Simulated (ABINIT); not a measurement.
```xyz
4
Lattice="3.571 0.000 0.000 -1.786 3.093 0.000 0.000 0.000 5.651" Properties=species:S:1:pos:R:3 pbc="T T T" subject="InH (P6_3/mmc): phonons by linear response" method="DFT LDA, scalar-relativistic, plane waves, HGH norm-conserving pseudopotentials" program="ABINIT 10.8.3" settings_of_one_run="cutoff 35 Ha, 9×9×6 k-mesh, nonlocal form spherical harmonics, Gaussian occupations, smearing width 0.01 Ha, tolvrs 1.00e-10, 3×3×2 q-mesh" notes="The structure was built from a prototype and need not be the compound’s stable phase. The program’s warnings: Pseudopotential file pspxc: 1, not equal TO input ixc: 7 
 and ASR/=0 not allowed with q/=0 => ASR reset to 0 locally 
. The most unstable solved mode lies at the zone centre, but modes at other wavevectors are imaginary too, so the distortion may enlarge the cell. These are harmonic frequencies at zero temperature: anharmonic shifts and linewidths and thermal expansion are left out. The HGH files keep few electrons and have no core correction, which is cheap but rough for In. In a metal the frequencies hang on the k mesh and the smearing, most of all near Kohn anomalies." space_group_after_relaxation="P6_3/mmc" volume_per_atom="15.6 Å³" highest_optical_zone_centre_mode_no_lo_to_term="554.9 cm⁻¹" lowest_optical_zone_centre_mode="-776.1 cm⁻¹" q_mesh="3×3×2" lowest_mode_on_the_q_mesh_acoustic_ones_at_the_zone_centre_apart="-776.1 cm⁻¹" imaginary_modes_on_the_q_mesh="yes"
In    0.000    2.062    1.413
In    1.786    1.031    4.238
H     1.786    1.031    1.413
H     0.000    2.062    4.238
```

Wall times in the study that this comes from, which may hold more runs than are used here (ABINIT, LDA, InH, 4 atoms), on shared hosts:

| run | k-mesh | cutoff | q-mesh | hardware | runs | wall time |
| --- | --- | --- | --- | --- | --- | --- |
| single point | 6×6×4 | 35 Ha | – | 4 MPI ranks of Arm Neoverse V1 | 1 | 9.9 s |
| relax cell and atoms | 6×6×4 | 35 Ha | – | 4 MPI ranks of Arm Neoverse V1 | 2 | 9.8 s to 3.3 min each |
| relax cell and atoms | 9×9×6 | 43 Ha | – | 4 MPI ranks of Arm Neoverse V1 | 1 | 2.5 min |
| single point | 9×9×6 | 35 Ha | – | 4 MPI ranks of Arm Neoverse V1 | 1 | 13 s |
| zone-centre linear response | 9×9×6 | 35 Ha | – | 4 MPI ranks of Arm Neoverse V1 | 1 | 92 s |
| zone-centre analysis | 9×9×6 | 35 Ha | – | 1 thread of Arm Neoverse V1 | 2 | 0.5 to 0.51 s each |
| phonons by linear response | 9×9×6 | 35 Ha | 3×3×2 | 4 MPI ranks of Arm Neoverse V1 | 1 | 34 min |
| phonon dispersion | 9×9×6 | 35 Ha | 3×3×2 | 1 thread of Arm Neoverse V1 | 1 | 0.54 s |
| phonon density of states | 9×9×6 | 35 Ha | 3×3×2 | 1 thread of Arm Neoverse V1 | 1 | 1.5 s |

Each time is that of one step. Some steps read the files of earlier runs, which need not all be listed here.

[Host names and launcher messages were left out of these logs when they were recorded.]

[Logs are printed without paths, hosts, clocks, repeated set-up lines and the standing remarks that a program may print on its own settings, such as how far it seeks lower states.]

[Hosts, paths, dates, database ids (printed as entryN), source tags and the programs' standing remarks are cut or masked in the printed files.]
